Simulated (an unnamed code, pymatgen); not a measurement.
# An unknown phase: cell and symmetry from its lines

Radiation: Cu Kα1 X-rays, λ = 1.54056 Å. One phase. It contains Pb, Ti, Sc and Si.

The pattern is calculated, not measured: kinematic powder X-ray diffraction, neutral independent atoms without anomalous dispersion, Lorentz-polarisation factor of an unpolarised beam without monochromator (pymatgen; no thermal factor). Listed are lines of intensity 0.1 or more between 10° and 65°, the first 20.

```csv
2θ (°),I
13.925,53.9
21.415,61.0
28.061,25.9
28.764,25.7
29.287,45.0
32.089,100.0
40.619,44.8
41.007,9.7
41.130,36.9
42.650,13.6
43.628,14.2
46.829,17.7
50.531,20.4
51.289,20.2
52.258,13.4
54.669,7.7
58.009,1.0
59.480,7.0
59.573,12.0
60.743,18.7
```

Q: What are the crystal system, the lattice parameters and the possible space groups?

The lines index on tetragonal axes, where 1/d² = (h² + k²)/a² + l²/c². Least squares over the listed lines gives 1/a² = 0.051991 and 1/c² = 0.006191 Å⁻².

```
2θ (°)  1/d² obs  hkl  1/d² calc
13.925   0.02477  002    0.02477
21.415   0.05818  101    0.05818
28.061   0.09906  004    0.09906
28.764   0.10398  110    0.10398
29.287   0.10771  103    0.10771
32.089   0.12874  112    0.12875
40.619   0.20304  114    0.20304
41.007   0.20677  105    0.20678
41.130   0.20796  200    0.20796
42.650   0.22289  006    0.22289
43.628   0.23272  202    0.23273
46.829   0.26614  211    0.26614
50.531   0.30703  204    0.30702
51.289   0.31568  213    0.31568
52.258   0.32688  116    0.32687
54.669   0.35537  107    0.35537
58.009   0.39625  008    0.39625
59.480   0.41474  215    0.41474
59.573   0.41592  220    0.41592
60.743   0.43085  206    0.43085
```

Cell: a = 4.3857 Å, c = 12.7088 Å; volume 244.4 Å³.

All indices obey h+k+l=2n, so the lattice is body-centred (I). The space group sets no further condition on zones or rows. Absences alone leave I4, I-4, I4/m, I422, I4mm, I-4m2, I-42m and I4/mmm; intensities must choose among them.

The lines alone don't give the cell's content. In the model, 2 formula units of Sc2TiSiPb fill the cell, 24.4 Å³ a site, density 5.07 g/cm³.

Structure used (Sc₂TiSiPb, I4mm (no. 107)):

| site | atom | x | y | z |
| --- | --- | --- | --- | --- |
| 2a | Pb | 0 | 0 | 0.0645 |
| 2a | Ti | 1/2 | 1/2 | 0.0667 |
| 4b | Sc | 1/2 | 0 | 0.2519 |
| 2a | Si | 0 | 0 | 0.3726 |

The structure is made up (other elements in a known structure type) and was relaxed with DFT (r2SCAN) in that symmetry; it need not be stable.

Run times and hardware (Sc2TiSiPb), all on 4 threads of Arm Neoverse V1, shared host:

| program | run | level | atoms | k-mesh | cutoff | wall time |
| --- | --- | --- | --- | --- | --- | --- |
| pymatgen | X-ray powder pattern | – | – | – | – | 1.7 s |
| unnamed code | cell relaxation | r2SCAN | 5 | 8×8×8 | 500 eV | 2.7 min |

[Logs are printed without paths, hosts, clocks, repeated set-up lines and the standing remarks that a program may print on its own settings, such as how far it seeks lower states.]

[A formula made up here can match a known compound.]
